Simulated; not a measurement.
## Simulated STM of Mo(110)-(rectangular two-atom cell)-Li, hollow site

Wanted: filled- and empty-state images of Mo(110)-(rectangular two-atom cell)-Li, hollow site.

Method: plane-wave DFT, PBE, built-in PAW, in the first sound run; inputs show where later runs differ.

### 1. Starting point

The cell holds 9 atoms: 8 Mo and 1 Li. Cell: a = 4.455 Å, b = 3.150 Å, c = 26.127 Å, α = 90.0°, β = 90.0°, γ = 90.0°. Vacuum lies along c.

### 2. Relaxing the slab

The structure is relaxed first, because levels and dipoles at a surface follow the positions of the outer atoms.

File input.yaml:

```yaml
crystal:
  lattice:
    - [4.4547727215, 0.0, 0.0]
    - [0.0, 3.15, 0.0]
    - [0.0, 0.0, 26.1268296122]
  atoms:
    - { symbol: Mo, position: [0.0, 0.0, 0.3253360674] }
    - { symbol: Mo, position: [0.5, 0.5, 0.3253360674] }
    - { symbol: Mo, position: [0.0, 0.5, 0.410588905] }
    - { symbol: Mo, position: [0.5, 0.0, 0.410588905] }
    - { symbol: Mo, position: [0.0, 0.0, 0.4958417425] }
    - { symbol: Mo, position: [0.5, 0.5, 0.4958417425] }
    - { symbol: Mo, position: [0.0, 0.5, 0.5810945801] }
    - { symbol: Mo, position: [0.5, 0.0, 0.5810945801] }
    - { symbol: Li, position: [0.84, 0.0, 0.6746639326] }
kpoints:
  mp_grid: { grid: [6, 9, 1] }
hamiltonian:
  xc: pbe
scf:
  occupations: { method: fermi_dirac, width: 0.1 }
  convergence: { dr2_threshold: 1.0e-08 }
efield:
  axis: 3
  dipole_correction: true
  ramp_position: 0.97
  ramp_width: 0.06
relax:
  f_tol: 0.015
  max_steps: 90
  constraints: [{ sites: [0, 1, 2, 3] }]
output:
  write_potential: true
  write_density: true
  volumetric_format: npy
```

Run with:

```sh
$ dft run input.yaml --threads 4 --pin off --max-ram 6144MiB --backend cpu --events-out ev --progress --plain --runs-dir out
```

Numbers of over 12 decimals in the logs are rounded to 6 here.

Log:

```text
Engine: dft, aarch64-unknown-linux-gnu
Pseudopotentials: kind: paw
Pseudopotential: Mo, paw, valence charge 14, recommended cutoff 420 eV (normal), Mo.paw
Pseudopotential: Li, paw, valence charge 3, recommended cutoff 420 eV (normal), Li.paw
Functional definition: PBE
  parameter kappa = 0.804
  parameter beta = 0.066725
  exchange = pbe_x(kappa = kappa, mu = beta*pi^2/3)
  correlation = pbe_c(beta = beta)
Crystal: 9 atoms, lattice volume = 366.626 Å³
Basis set: ecut = 420 eV, 7159 PW (Γ), exchange–correlation on 60×48×360 points (8 copies of the dense FFT grid, shifted against one another)
Bands: 69, of which v1, the nominal top of the filled ones, is band 58 counted from 1 (57 counted from 0)
Symmetry: 2 space group operations
Space group: Pm (ITA 6), of the structure as read, at distance tolerance 7.2e-5 Å
k-points: 20 of 54 (time reversal used)
Non-local potential: Mo, projectors of the file, l = 0: 3, l = 1: 2, l = 2: 2, l = 3: 1
Non-local potential: Li, projectors of the file, l = 0: 3, l = 1: 2, l = 2: 1
PAW form: soft (Blöchl's): semilocal exchange-correlation on the pseudo side does not see the compensation charge
PAW one-centre angular grid: Mo, 590 points (default); XC on 64 Gauss nodes
PAW one-centre angular grid: Li, 110 points (default); XC on 64 Gauss nodes
Initial density: superposition of atomic densities (neutral atoms: chi_scale 0, normalization atom), corrected by the library's trained network
Initial wavefunctions: pseudopotential atomic-orbital guess
Functional: x = pbe(κ = 0.804, μ = 0.219515), c = pbe(β = 0.066725)
SCF iter   1: F=—  HF=-39848.677090 eV  |F-HF|=—  |Δ(HF+E_count)|=         —  Δρ=8.09e-3  dr2=1.22e1  ethr=1.77e-3  p=0.285 e·Å  D=1.41e-1 V/Å  ΔV_dip=-3.68 eV  dr2_dipole=9.25e0  V_vac-E_F(+/−)=1.34/5.02 eV  ⟨swp⟩=8.2  Hψ=14027  notcnv=0  defer=1
efield: sawtooth ramp at fractional position 0.9700 (set: `efield.ramp_position`, or a place that a band, a saddle search or an elastic batch's reference lends), width 0.0600; the density the first Hamiltonian is built on has a dipole p = 0.285 e·Å; the dipole correction subtracts the counter field D = 1.41e-1 V/Å, which shifts the + side's vacuum level by -3.68 eV against the − side's; the planar-averaged density in the ramp window peaks in size at 3.1e-5 e/Å³
automatic band count: the SCF goes on with 80 bands, as 69 were too few: the levels above may hold too much charge
preconditioner: auto → LDOS  [metal: Δε(μ)=0.022 eV  Ē_g=4.540 eV  σ=0.100 eV  W_gap=0.06  n_scr=66 (ndim 8)  ℏωp=13.6 eV  f_vac=0.550  D(μ)=9.18/eV (n_scr^D=56)  β→1.0]
SCF iter   2: F=—  HF=-39848.462694 eV  |F-HF|=—  |Δ(HF+E_count)|=   2.14e-1  Δρ=2.40e-3  dr2=1.34e-1  ethr=1.77e-3  p=0.228 e·Å  D=1.13e-1 V/Å  ΔV_dip=-2.95 eV  dr2_dipole=6.69e-2  V_vac-E_F(+/−)=1.82/4.76 eV  ⟨swp⟩=2.0  Hψ=2102  notcnv=0  defer=17
SCF iter   3: F=—  HF=-39848.462348 eV  |F-HF|=—  |Δ(HF+E_count)|=   3.46e-4  Δρ=1.48e-3  dr2=3.55e-2  ethr=1.16e-4  p=0.206 e·Å  D=1.02e-1 V/Å  ΔV_dip=-2.66 eV  dr2_dipole=1.95e-2  V_vac-E_F(+/−)=2.07/4.73 eV  ⟨swp⟩=2.2  Hψ=2353  notcnv=0  defer=18
SCF iter   4: F=—  HF=-39848.460074 eV  |F-HF|=—  |Δ(HF+E_count)|=   2.27e-3  Δρ=6.32e-4  dr2=8.54e-3  ethr=3.09e-5  p=0.198 e·Å  D=9.75e-2 V/Å  ΔV_dip=-2.55 eV  dr2_dipole=2.44e-3  V_vac-E_F(+/−)=2.15/4.70 eV  ⟨swp⟩=2.0  Hψ=2310  notcnv=0  defer=18
SCF iter   5: F=—  HF=-39848.459434 eV  |F-HF|=—  |Δ(HF+E_count)|=   6.39e-4  Δρ=2.36e-4  dr2=1.08e-3  ethr=7.43e-6  p=0.189 e·Å  D=9.34e-2 V/Å  ΔV_dip=-2.44 eV  dr2_dipole=1.15e-5  V_vac-E_F(+/−)=2.26/4.70 eV  ⟨swp⟩=2.1  Hψ=2332  notcnv=0  defer=18
SCF iter   6: F=—  HF=-39848.459370 eV  |F-HF|=—  |Δ(HF+E_count)|=   6.41e-5  Δρ=9.21e-5  dr2=2.06e-4  ethr=9.41e-7  p=0.183 e·Å  D=9.04e-2 V/Å  ΔV_dip=-2.36 eV  dr2_dipole=4.53e-5  V_vac-E_F(+/−)=2.33/4.69 eV  ⟨swp⟩=2.6  Hψ=2323  notcnv=0  defer=18
SCF iter   7: F=—  HF=-39848.459384 eV  |F-HF|=—  |Δ(HF+E_count)|=   1.41e-5  Δρ=5.20e-5  dr2=3.37e-5  ethr=1.79e-7  p=0.182 e·Å  D=8.98e-2 V/Å  ΔV_dip=-2.35 eV  dr2_dipole=6.78e-7  V_vac-E_F(+/−)=2.34/4.69 eV  ⟨swp⟩=2.0  Hψ=2018  notcnv=0  defer=18
SCF iter   8: F=—  HF=-39848.459506 eV  |F-HF|=—  |Δ(HF+E_count)|=   1.21e-4  Δρ=1.94e-5  dr2=5.68e-6  ethr=2.93e-8  p=0.182 e·Å  D=8.96e-2 V/Å  ΔV_dip=-2.34 eV  dr2_dipole=3.10e-6  V_vac-E_F(+/−)=2.35/4.69 eV  ⟨swp⟩=2.0  Hψ=2026  notcnv=0  defer=18
SCF iter   9: F=—  HF=-39848.459481 eV  |F-HF|=—  |Δ(HF+E_count)|=   2.50e-5  Δρ=5.04e-6  dr2=1.25e-6  ethr=4.94e-9  p=0.181 e·Å  D=8.95e-2 V/Å  ΔV_dip=-2.34 eV  dr2_dipole=1.06e-6  V_vac-E_F(+/−)=2.35/4.69 eV  ⟨swp⟩=2.0  Hψ=2011  notcnv=0  defer=16
SCF iter  10: F=—  HF=-39848.459481 eV  |F-HF|=—  |Δ(HF+E_count)|=   1.42e-7  Δρ=2.25e-6  dr2=7.09e-8  ethr=1.09e-9  p=0.181 e·Å  D=8.94e-2 V/Å  ΔV_dip=-2.34 eV  dr2_dipole=2.59e-8  V_vac-E_F(+/−)=2.36/4.69 eV  ⟨swp⟩=2.0  Hψ=1883  notcnv=0  defer=16
SCF iter  11: F=-39848.459481 eV  HF=-39848.459481 eV  |F-HF|=2.39e-9  |Δ(HF+E_count)|=   3.67e-8  Δρ=7.73e-7  dr2=5.41e-9  ethr=8.70e-12  p=0.181 e·Å  D=8.94e-2 V/Å  ΔV_dip=-2.33 eV  dr2_dipole=4.11e-11  V_vac-E_F(+/−)=2.36/4.69 eV  ⟨swp⟩=10.6  Hψ=10034  notcnv=0
SCF 1 converged in 11 iterations: F = -39848.459481 eV  dr2 = 5.41e-9
  greatest PAW one-centre occupation: 1.000 electrons in one spin orbital (limit 2), on the Li atom at site 8 (counted from 0), in its partial waves of l = 0
relax step   1: F+E_penalty+E_count = -39848.45948092 eV  Δ(F+E_penalty+E_count) = +0.000e0 eV  max|allowed force component| = 3.506e-1 eV/Å  Δτ_max = 0.0000 Å  (11 SCF iters, accepted)
Bands: 80, of which v1, the nominal top of the filled ones, is band 58 counted from 1 (57 counted from 0)
Initial density: handed on by an earlier stage of this run
Initial wavefunctions: those handed on with the density
iter 1 solved again at ethr=1.00e-3 eV; its pass at ethr=3.10e-3 eV (dr2=1.15e0 eV) is discarded
SCF iter   1: F=—  HF=-39848.540017 eV  |F-HF|=—  |Δ(HF+E_count)|=         —  Δρ=5.82e-3  dr2=1.38e0  ethr=1.00e-3  p=0.181 e·Å  D=8.94e-2 V/Å  ΔV_dip=-2.33 eV  dr2_dipole=3.93e-1  V_vac-E_F(+/−)=2.40/4.73 eV  ⟨swp⟩=1.0  Hψ=5210  notcnv=0  defer=22
efield: sawtooth ramp at fractional position 0.9700 (set: `efield.ramp_position`, or a place that a band, a saddle search or an elastic batch's reference lends), width 0.0600; the density the first Hamiltonian is built on has a dipole p = 0.181 e·Å; the dipole correction subtracts the counter field D = 8.94e-2 V/Å, which shifts the + side's vacuum level by -2.33 eV against the − side's; the planar-averaged density in the ramp window peaks in size at 3.3e-6 e/Å³
[...]
SCF iter   9: F=-39848.544894 eV  HF=-39848.544894 eV  |F-HF|=2.62e-10  |Δ(HF+E_count)|=   4.45e-8  Δρ=9.99e-7  dr2=8.51e-9  ethr=8.70e-12  p=0.182 e·Å  D=8.96e-2 V/Å  ΔV_dip=-2.34 eV  dr2_dipole=6.78e-10  V_vac-E_F(+/−)=2.35/4.69 eV  ⟨swp⟩=8.1  Hψ=10878  notcnv=0
SCF 3 converged in 9 iterations: F = -39848.544894 eV  dr2 = 8.51e-9
relax step   3: F+E_penalty+E_count = -39848.54489404 eV  Δ(F+E_penalty+E_count) = -3.763e-2 eV  max|allowed force component| = 1.909e-1 eV/Å  Δτ_max = 0.1941 Å  (9 SCF iters, accepted)
[...]
relax step   4: F+E_penalty+E_count = -39848.56772427 eV  Δ(F+E_penalty+E_count) = -2.283e-2 eV  max|allowed force component| = 7.806e-2 eV/Å  Δτ_max = 0.1951 Å  (10 SCF iters, accepted)
[...]
relax step   5: F+E_penalty+E_count = -39848.57681365 eV  Δ(F+E_penalty+E_count) = -9.089e-3 eV  max|allowed force component| = 1.421e-2 eV/Å  Δτ_max = 0.1743 Å  (9 SCF iters, accepted)
SCF iter   1: F=—  HF=-39848.577099 eV  |F-HF|=—  |Δ(HF+E_count)|=         —  Δρ=4.26e-4  dr2=1.15e-3  ethr=1.12e-5  p=0.182 e·Å  D=8.98e-2 V/Å  ΔV_dip=-2.35 eV  dr2_dipole=1.33e-4  V_vac-E_F(+/−)=2.35/4.69 eV  ⟨swp⟩=2.8  Hψ=3480  notcnv=0  defer=21
efield: sawtooth ramp at fractional position 0.9700 (set: `efield.ramp_position`, or a place that a band, a saddle search or an elastic batch's reference lends), width 0.0600; the density the first Hamiltonian is built on has a dipole p = 0.182 e·Å; the dipole correction subtracts the counter field D = 8.98e-2 V/Å, which shifts the + side's vacuum level by -2.35 eV against the − side's; the planar-averaged density in the ramp window peaks in size at 2.5e-6 e/Å³
preconditioner: auto → LDOS  [metal: Δε(μ)=0.029 eV  Ē_g=4.671 eV  σ=0.100 eV  W_gap=0.07  n_scr=66 (ndim 8)  ℏωp=13.6 eV  f_vac=0.553  D(μ)=8.15/eV (n_scr^D=40)  β→1.0]
SCF iter   2: F=—  HF=-39848.577014 eV  |F-HF|=—  |Δ(HF+E_count)|=   8.45e-5  Δρ=2.26e-4  dr2=2.86e-4  ethr=9.96e-7  p=0.182 e·Å  D=9.01e-2 V/Å  ΔV_dip=-2.35 eV  dr2_dipole=1.17e-5  V_vac-E_F(+/−)=2.34/4.69 eV  ⟨swp⟩=2.6  Hψ=2689  notcnv=0  defer=21
SCF iter   3: F=—  HF=-39848.576989 eV  |F-HF|=—  |Δ(HF+E_count)|=   2.49e-5  Δρ=7.94e-5  dr2=5.54e-5  ethr=2.49e-7  p=0.182 e·Å  D=8.99e-2 V/Å  ΔV_dip=-2.35 eV  dr2_dipole=2.01e-6  V_vac-E_F(+/−)=2.34/4.69 eV  ⟨swp⟩=3.0  Hψ=2615  notcnv=0  defer=21
SCF iter   4: F=—  HF=-39848.577121 eV  |F-HF|=—  |Δ(HF+E_count)|=   1.32e-4  Δρ=2.13e-5  dr2=2.47e-6  ethr=4.82e-8  p=0.182 e·Å  D=8.98e-2 V/Å  ΔV_dip=-2.35 eV  dr2_dipole=3.26e-7  V_vac-E_F(+/−)=2.34/4.69 eV  ⟨swp⟩=2.9  Hψ=2308  notcnv=0  defer=21
SCF iter   5: F=—  HF=-39848.577093 eV  |F-HF|=—  |Δ(HF+E_count)|=   2.82e-5  Δρ=1.07e-5  dr2=8.23e-7  ethr=2.15e-9  p=0.182 e·Å  D=8.98e-2 V/Å  ΔV_dip=-2.35 eV  dr2_dipole=2.18e-9  V_vac-E_F(+/−)=2.35/4.69 eV  ⟨swp⟩=3.2  Hψ=3088  notcnv=0  defer=21
SCF iter   6: F=—  HF=-39848.577093 eV  |F-HF|=—  |Δ(HF+E_count)|=   3.27e-7  Δρ=2.75e-6  dr2=5.55e-8  ethr=7.16e-10  p=0.182 e·Å  D=8.98e-2 V/Å  ΔV_dip=-2.35 eV  dr2_dipole=2.57e-9  V_vac-E_F(+/−)=2.35/4.69 eV  ⟨swp⟩=2.6  Hψ=2479  notcnv=0  defer=21
SCF iter   7: F=—  HF=-39848.577093 eV  |F-HF|=—  |Δ(HF+E_count)|=   4.21e-8  Δρ=1.26e-6  dr2=1.23e-8  ethr=8.70e-12  p=0.182 e·Å  D=8.98e-2 V/Å  ΔV_dip=-2.35 eV  dr2_dipole=5.92e-10  V_vac-E_F(+/−)=2.35/4.69 eV  ⟨swp⟩=10.6  Hψ=10518  notcnv=0
SCF iter   8: F=-39848.577093 eV  HF=-39848.577093 eV  |F-HF|=1.82e-9  |Δ(HF+E_count)|=   1.82e-8  Δρ=4.90e-7  dr2=1.57e-9  ethr=8.70e-12  p=0.182 e·Å  D=8.98e-2 V/Å  ΔV_dip=-2.35 eV  dr2_dipole=7.07e-13  V_vac-E_F(+/−)=2.35/4.69 eV  ⟨swp⟩=9.7  Hψ=9084  notcnv=0
SCF 6 converged in 8 iterations: F = -39848.577093 eV  dr2 = 1.57e-9
relax step   6: F+E_penalty+E_count = -39848.57709311 eV  Δ(F+E_penalty+E_count) = -2.795e-4 eV  max|allowed force component| = 1.364e-2 eV/Å  Δτ_max = 0.0399 Å  (8 SCF iters, accepted)
NSCF: frozen V_eff on 20 k-points
the band table was solved once a step of the walk had ended and its energy, with any forces and stress, was formed, with the checks that follow a solve (7750 applications of the Hamiltonian). They found nothing against the state; the energy, forces and stress were not computed again (output.eigenvalues in the input reference)
WARN: The output density's exchange-correlation potential varies sharply where the density is thin. Do not read a vacuum level from v_tot or v_xc, or from such a field of the output density. On a cell that repeats whose density bears no net charge and no dipole along the vacuum's axis use v_es (v_loc + v_h of the components); under efield.dipole_correction with no amplitude use v_es + v_field, which holds any externa [...]
SCF converged after 8 iterations
Free energy (F): -39848.577093 eV
Harris-Foulkes:  -39848.577093 eV  (|F-HF|=1.82e-9)
Internal energy: -39848.309924 eV  (E = F + TS)
E sigma→0 (E₀):  -39848.443509 eV
Entropy (-TS):   -0.267169 eV (-29.685 meV/atom)
Fermi energy:    5.192606 eV
Dipole field:    D = 0.089782 V/Å  (p = 0.181908 e·Å, saw-weighted, corrected)
Work function:   Φ+ = 2.3467 eV   Φ− = 4.6924 eV
Levels:          The Fermi level and band energies are counted from a zero that moves with the ramp; work functions are not
--- Per-component energies (eV) ---
  E_band       = -2281.753666
  E_kinetic    = 3538.313293
  E_local      = -164109.331186  (includes V_loc(G=0)·N_el)
  E_nonlocal   = 1111.939050
  E_hartree    = 80083.611138
  E_xc         = -1471.638578
  E_vxc        = -1836.399326  (∫ρ·V_xc dr)
  E_paw        = -25631.392271  (= ΣΔE_a)
  E_vpaw       = -1164.663434  (= ΣTr[D̂ρ^β])
  E_aug_tail   = 0.000342  (compensation charges beyond the density's cutoff)
  E_efield     = 0.008166  (sawtooth field / dipole correction)
  E_vefield    = 11.165969  (∫n·V_field dr)
  E_ewald      = 66630.180123
  E_smearing   = -0.267169  (= −TS)
  E_closure    = -0.000000  (closes the sum)
  Σ components = -39848.577093   (vs F -39848.577093, Δ=0.00e0)
--- Forces (eV/Å), atoms counted from 1 ---
  atom   1  Mo    -0.00006983     0.00000000     0.51879193
  atom   2  Mo    -0.00008533     0.00000000     0.49389407
  atom   3  Mo     0.00048002     0.00000000    -0.53015658
  atom   4  Mo     0.00053596     0.00000000    -0.48530589
  atom   5  Mo    -0.00142259     0.00000000    -0.01152395
  atom   6  Mo    -0.00146882     0.00000000     0.00439934
  atom   7  Mo     0.00057576     0.00000000     0.01364281
  atom   8  Mo     0.00159465     0.00000000    -0.00382476
  atom   9  Li    -0.00015704     0.00000000     0.00008700
  max |Σ_I F_I| component: 1.72e-5 eV/Å
--- Band table (eV; the first three rows and the last of 20) ---
  k-point 0: bands = [... 54 lower, 4.7526, 5.5691, 5.6080, 5.6560, 5.7517, 5.9723, 6.1800, 6.3221, ... 18 higher]
  k-point 1: bands = [... 54 lower, 4.5675, 4.9968, 5.5123, 5.5354, 5.8555, 6.1666, 6.3863, 6.4841, ... 18 higher]
  k-point 2: bands = [... 54 lower, 4.2270, 4.5959, 5.2374, 5.2660, 5.6042, 5.8026, 5.9449, 6.1874, ... 18 higher]
  k-point 19: bands = [... 54 lower, 5.7711, 5.9107, 6.0520, 6.5461, 6.5764, 6.6847, 6.7807, 6.7834, ... 18 higher]
--- Relaxed structure (6 steps of the walk, 6 accepted, 0 SCFs on fresh bases) ---
  F+E_penalty+E_count = -39848.57709311 eV   max|allowed force component| = 1.364e-2 eV/Å
  atoms:
    - { symbol: Mo, position: [0.0, 0.0, 0.3253360674] }
    - { symbol: Mo, position: [0.5, 0.5, 0.3253360674] }
    - { symbol: Mo, position: [0.0, 0.5, 0.410588905] }
    - { symbol: Mo, position: [0.5, 0.0, 0.410588905] }
    - { symbol: Mo, position: [2.8680997134096463e-5, 0.0, 0.496178] }
    - { symbol: Mo, position: [0.500030, 0.5, 0.496462] }
    - { symbol: Mo, position: [-4.120770272041374e-5, 0.5, 0.578121] }
    - { symbol: Mo, position: [0.499931, 0.0, 0.582317] }
    - { symbol: Li, position: [1.000002, 0.0, 0.665945] }
```

Elapsed: 1.8 min, on 4 threads of Arm Neoverse V1, shared host; peak memory 1.1 GiB.

Relaxation path:

| step | energy less that of the first step (eV) | largest force component (eV/Å) |
| --- | --- | --- |
| 1 | 0.0000 | 0.3506 |
| 2 | -0.0478 | 0.4080 |
| 3 | -0.0854 | 0.1909 |
| 4 | -0.1082 | 0.0781 |
| 5 | -0.1173 | 0.0142 |
| 6 | -0.1176 | 0.0136 |

Forces are held to the 2 operations that the run works with; a distortion that breaks them can't arise in this run.

The atoms that moved most (Å):

| atom | dx | dy | dz | length |
| --- | --- | --- | --- | --- |
| Li9 | 0.713 | 0.000 | -0.228 | 0.748 |
| Mo7 | 0.000 | 0.000 | -0.078 | 0.078 |
| Mo8 | 0.000 | 0.000 | 0.032 | 0.032 |
| Mo6 | 0.000 | 0.000 | 0.016 | 0.016 |
| Mo5 | 0.000 | 0.000 | 0.009 | 0.009 |

This step gave:

* energy at zero smearing: -39848.4435 eV
* work function, upper face: 2.347 eV
* work function, lower face: 4.692 eV
* dipole along the normal: 0.1819 e·Å
* step between the vacuum levels: -2.346 eV

The relaxation took 6 steps and lowered the energy by 0.12 eV; the largest force on the free atoms ends at 0.014 eV/Å.

The work function of the upper face is 2.35 eV.

(Continued in part 2 of 4.)

[Logs are printed without paths, hosts, clocks, repeated set-up lines and the standing remarks that a program may print on its own settings, such as how far it seeks lower states.]

[Hosts, paths, dates, database ids (printed as entryN), source tags and the programs' standing remarks are cut or masked in the printed files.]
